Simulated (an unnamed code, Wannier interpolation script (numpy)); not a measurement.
# 1T SbSeI monolayer: topological class of the filled bands

Aim: the topological invariants of the filled bands of 1T SbSeI monolayer with spin–orbit coupling.

Program: the unnamed code. Level of theory: PBE, plane waves, spinors with spin–orbit coupling. Results are calculated unless marked as measured.

## 1. Set-up

The cell holds 3 atoms: 1 Sb, 1 Se and 1 I. Cell: a = 3.684 Å, b = 3.684 Å, c = 16.090 Å, α = 90.0°, β = 90.0°, γ = 120.0°. own sheet built from covalent radii, 13 A of vacuum; start for a relaxation. Vacuum lies along c.

 

## 2. Coarse relaxation

The built sheet is only a guess, so atoms and in-plane cell are relaxed first, cheaply: no spin–orbit coupling and a coarse mesh. The height of the cell is held.

Contents of input.yaml:

```yaml
crystal:
  lattice:
    - [3.68382, 0.0, 0.0]
    - [-1.84191, 3.190282, 0.0]
    - [0.0, 0.0, 16.09]
  atoms:
    - { symbol: Sb, position: [0.0, 0.0, 0.50657423] }
    - { symbol: Se, position: [0.33333333, 0.66666667, 0.59266879] }
    - { symbol: I, position: [0.66666667, 0.33333333, 0.40075698] }
kpoints:
  mp_grid: { grid: [5, 5, 1] }
scf:
  occupations: { method: fermi_dirac, width: 0.05 }
  max_iter: 100
hamiltonian:
  xc: pbe
relax:
  adjacent_minimum: "off"
  f_tol: 0.05
  max_steps: 40
  cell: { fix: [c, alpha, beta] }
```

On the command line:

```console
$ dft run input.yaml --threads 4 --pin off --max-ram 10240MiB --backend cpu --events-out ev --progress --plain --runs-dir out
```

Numbers of over 12 decimals in the logs are rounded to 6 here.

What it wrote:

```text
Engine: dft, aarch64-unknown-linux-gnu
Pseudopotentials: kind: paw
Pseudopotential: Sb, paw, valence charge 15, recommended cutoff 420 eV (normal), Sb.paw
Pseudopotential: Se, paw, valence charge 16, recommended cutoff 420 eV (normal), Se.paw
Pseudopotential: I, paw, valence charge 17, recommended cutoff 420 eV (normal), I.paw
Functional definition: PBE
  parameter kappa = 0.804
[...]
F+E_penalty+E_count = -19467.38151920 eV   max|allowed force component| = 1.403e-2 eV/Å   (the final SCF, on the basis selected at the relaxed cell)
  cell:  # Å, volume = 241.4750 Å³
    - [4.162869, 1.7728365815725365e-17, 0]
    - [-2.081434, 3.605150, 0]
    - [0, 0, 16.09]
  atoms:
    - { symbol: Sb, position: [1.0842199784852502e-18, 0, 0.513282] }
    - { symbol: Se, position: [0.333333, 0.666667, 0.604850] }
    - { symbol: I, position: [0.666667, 0.333333, 0.381868] }
[key lines of the parts left out:]
SCF converged after 7 iterations
Free energy (F): -19467.381519 eV
Fermi energy:    0.101216 eV
P = ⅓ Tr σ = 0.0211 GPa (0.211 kbar)
```

It took 6.5 s on 4 threads of Arm Neoverse V2, shared host; peak memory 0.61 GiB.

Relaxation path:

| step | energy less that of the first step (eV) | largest force component (eV/Å) | pressure (GPa) | volume (Å³) |
| --- | --- | --- | --- | --- |
| 1 | 0.0000 | 5.5320 | 13.15 | 189.10 |
| 2 | -1.6215 | 2.2605 | 7.48 | 195.88 |
| 3 | -2.4895 | 0.8952 | 2.76 | 215.49 |
| 4 | -2.7037 | 0.2951 | 0.74 | 234.60 |
| 5 | -2.7237 | 0.0580 | 0.08 | 238.75 |
| 6 | -2.7241 | 0.0099 | 0.00 | 239.85 |
| 7* | -2.7348 | 0.0109 | 0.09 | 239.85 |
| 8 | -2.7356 | 0.0140 | 0.02 | 241.47 |
| 9* | -2.7357 | 0.0140 | 0.02 | 241.47 |

Relaxation steps marked * repeat the geometry before them on a plane-wave basis chosen anew for their cell, so energy and pressure can jump there.

The run keeps the 6 symmetry operations that it works with, so distortions that break them were not tested.

```
cell as run  before  after   change
      a (Å)   3.684  4.163  +13.0 %
      b (Å)   3.684  4.163  +13.0 %
```

The atoms that moved most (Å, along periodic axes as changes of fractional coordinates times the final cell, across vacuum about the mean position):

```
atom     dx     dy      dz  length
  I3  0.000  0.000  -0.304   0.304
 Se2  0.000  0.000   0.196   0.196
 Sb1  0.000  0.000   0.108   0.108
```

Final coordinates:

```cif
data_structure
_symmetry_space_group_name_H-M 'P 1'
_symmetry_Int_Tables_number 1
_cell_length_a 4.1629
_cell_length_b 4.1629
_cell_length_c 16.0900
_cell_angle_alpha 90.000
_cell_angle_beta 90.000
_cell_angle_gamma 120.000
_cell_volume 241.47
loop_
_atom_site_label
_atom_site_type_symbol
_atom_site_fract_x
_atom_site_fract_y
_atom_site_fract_z
_atom_site_occupancy
Sb1 Sb 0.00000 0.00000 0.51328 1
Se2 Se 0.33333 0.66667 0.60485 1
I3 I 0.66667 0.33333 0.38187 1
```

## 3. Relaxation

A finer mesh and a tighter force limit carry the relaxation on; a new start also renews the basis for the changed cell.

Contents of input.yaml:

```yaml
crystal:
  lattice:
    - [4.1628689416, 0.0, 0.0]
    - [-2.0814344708, 3.605150256, 0.0]
    - [0.0, 0.0, 16.09]
  atoms:
    - { symbol: Sb, position: [0.0, 0.0, 0.5132818864] }
    - { symbol: Se, position: [0.3333333333, 0.6666666667, 0.6048500481] }
    - { symbol: I, position: [0.6666666667, 0.3333333333, 0.3818680655] }
kpoints:
  mp_grid: { grid: [7, 7, 1] }
scf:
  occupations: { method: fermi_dirac, width: 0.05 }
  max_iter: 100
hamiltonian:
  xc: pbe
relax:
  adjacent_minimum: "off"
  f_tol: 0.01
  max_steps: 60
  cell: { fix: [c, alpha, beta] }
```

What it wrote:

```text
[...]
Crystal: 3 atoms, lattice volume = 241.475 Å³
Basis set: ecut = 420 eV, 4655 PW (Γ), exchange–correlation on 60×60×216 points (8 copies of the dense FFT grid, shifted against one another)
Bands: 29, of which v1, the nominal top of the filled ones, is band 24 counted from 1 (23 counted from 0)
Symmetry: 6 space group operations
[...]
k-points: 8 of 49 (time reversal used)
[...]
0.000000       0.000000       0.000971
  P = ⅓ Tr σ = 0.0005 GPa (0.005 kbar)
--- Relaxed structure (3 steps of the walk, 3 accepted, 1 SCFs on fresh bases) ---
[...]
cell:  # Å, volume = 242.2592 Å³
    - [4.169624, 0.0, 0]
    - [-2.084812, 3.611000, 0]
    - [0, 0, 16.09]
  atoms:
    - { symbol: Sb, position: [0, 0, 0.513228] }
    - { symbol: Se, position: [0.333333, 0.666667, 0.604533] }
    - { symbol: I, position: [0.666667, 0.333333, 0.382239] }
[key lines of the parts left out:]
SCF converged after 8 iterations
Free energy (F): -19467.391477 eV
Fermi energy:    0.108325 eV
```

The job ended after 4.5 s (4 threads; peak memory 0.61 GiB; 16 s of CPU time).

Relaxation path:

```
step  energy less that of the first step (eV)  largest force component (eV/Å)  pressure (GPa)  volume (Å³)
   1                                   0.0000                          0.0154            0.01       241.47
   2                                  -0.0001                          0.0149            0.02       242.19
   3                                  -0.0001                          0.0045            0.00       242.26
  4*                                  -0.0001                          0.0045            0.00       242.26
```

Relaxation steps marked * repeat the geometry before them on a plane-wave basis chosen anew for their cell, so energy and pressure can jump there.

The run keeps the 6 symmetry operations that it works with, so distortions that break them were not tested.

```csv
cell as run,before,after,change
a (Å),4.163,4.170,+0.2 %
b (Å),4.163,4.170,+0.2 %
```

Final coordinates:

```xyz
3
Lattice="4.1696 0.0000 0.0000 -2.0848 3.6110 0.0000 0.0000 0.0000 16.0900" Properties=species:S:1:pos:R:3
Sb    0.0000    0.0000    8.2578
Se    0.0000    2.4073    9.7269
I     2.0848    1.2037    6.1502
```

## 4. Self-consistent run, the unnamed code

Spin–orbit coupling can change the order of the bands, so the run uses two-component states.

Contents of input.yaml:

```yaml
crystal:
  lattice:
    - [4.1696235049, 0.0, 0.0]
    - [-2.0848117524, 3.6109998794, 0.0]
    - [0.0, 0.0, 16.09]
  atoms:
    - { symbol: Sb, position: [0.0, 0.0, 0.5132280939] }
    - { symbol: Se, position: [0.3333333333, 0.6666666667, 0.6045325092] }
    - { symbol: I, position: [0.6666666667, 0.3333333333, 0.3822393969] }
kpoints:
  mp_grid: { grid: [6, 6, 1] }
  band_path:
    path:
      - [0.0, 0.0, 0.0]
      - [0.5, 0.0, 0.0]
      - [0.3333333333, 0.3333333333, 0.0]
      - [0.0, 0.0, 0.0]
    npoints: 15
scf:
  occupations: { method: fermi_dirac, width: 0.05 }
  n_extra_bands: 8
  max_iter: 120
  lower_state_search: light
hamiltonian:
  xc: pbe
magnetization:
  noncollinear: true
  spin_orbit: true
output:
  write_bands: true
  eigenvalues: true
checkpoint:
  write: ck
basis:
  xc_grid: 2
```

What it wrote:

```text
[...]
non-collinear run that drives no moment, with spin-orbit: no starting moment large enough to seed its density (crystal.atoms[].spin), no starting occupations that ask for one, no magnetisation constraint and no magnetic field, so the semilocal B_xc is pinned to zero
Crystal: 3 atoms, lattice volume = 242.259 Å³
[...]
k-point 0: bands = [... 44 lower, -1.0783, -1.0783, -0.9971, -0.9971, 0.5768, 0.5768, 1.3948, 1.3948, ... 4 higher]
  k-point 1: bands = [... 44 lower, -1.3722, -1.2612, -0.5650, -0.5621, 0.8814, 1.0851, 1.8027, 1.9504, ... 4 higher]
  k-point 2: bands = [... 44 lower, -1.5376, -1.4898, -1.1536, -1.1375, 1.3471, 1.3703, 2.4290, 2.4448, ... 4 higher]
  k-point 6: bands = [... 44 lower, -2.0329, -1.9856, -1.0823, -0.9268, 2.2750, 2.3204, 2.5205, 2.5538, ... 4 higher]
[key lines of the parts left out:]
SCF converged after 9 iterations
Magnetization: |M| = 0.0000 μB,  M = (+0.0000, +0.0000, +0.0000) μB
Free energy (F): -19472.994977 eV
Fermi energy:    0.058987 eV
```

Elapsed: 24 s, on 4 threads; peak memory 1.5 GiB; 94 s of CPU time.

This step gave:

```
Fermi energy                      : 0.05899 eV
gap, the smaller of mesh and path : 1.05 eV
```

The run, held to time reversal, converged; its Fermi energy lies at 0.06 eV on this program's zero.

## 5. Topological invariants

The run restarts from the converged density, follows the filled states over planes of the zone, and reads parities where the symmetry of the state allows it.

input.yaml, the sections that differ from step 4:

```yaml
kpoints:
  mp_grid: { grid: [6, 6, 1] }
checkpoint:
  read: ck
output:
  topological_invariants: true
# crystal, scf, hamiltonian, magnetization, basis: as in step 4
```

What it wrote:

```text
[...]
Crystal: 3 atoms, lattice volume = 242.259 Å³
Basis set: ecut = 420 eV, 4679 PW (Γ), exchange–correlation on 60×60×216 points (8 copies of the dense FFT grid, shifted against one another)
Bands: 56, of which v1, the nominal top of the filled ones, is band 48 counted from 1 (47 counted from 0)
Symmetry: 6 space group operations + 6 with time reversal
[...]
--- Topological invariants of the lowest 48 bands, as many as the electrons (of this functional, at the state reached) ---
  two sampled axes: the sheet's index is ν = 0
  bands 48 and 49 are separated throughout the plane, as estimated from the states at the SCF's k-points
  smallest direct gap kept (no minimum is searched for): 1.3075 eV, known to 1.0e-3 eV, at k = (0.1250, 0.9167, 0.0000) in reciprocal vectors
  plane       ν
  k3 = 0      0
[key lines of the parts left out:]
Converged-ψ floor refinement (derivative, response, wavefunction or occupation consumer): ⟨swp⟩=9.7  Hψ=2776  notcnv=0
SCF converged after 3 iterations
Magnetization: |M| = 0.0000 μB,  M = (+0.0000, +0.0000, +0.0000) μB
Free energy (F): -19472.994977 eV
Fermi energy:    0.058988 eV
```

It took 23 s on 4 threads; peak memory 1.4 GiB.

Planes of the zone:

| normal | place | result |
| --- | --- | --- |
| b3 | centre | ν = 0 |

The Z₂ index is 0: no edge states are protected by time reversal.

## 6. What came out

```yaml
direct_gap_between_filled_and_empty_bands: open
z_index_of_the_sheet: 0
```

The Z₂ index is 0: no edge states are protected by time reversal.

[Logs and program files are shortened in this print: banners, set-up blocks, solver, clock and traceback lines can be left out without a mark of their own.]

[Logs are printed without paths, hosts, clocks, repeated set-up lines and the standing remarks that a program may print on its own settings, such as how far it seeks lower states.]

[Hosts, paths, dates, database ids (printed as entryN), source tags and the programs' standing remarks are cut or masked in the printed files.]

[Where a cell is said to come from a database of computed structures, the database is the Materials Project.]

[Lattice constants of own cells that a recipe calls measured were typed without a cited source.]
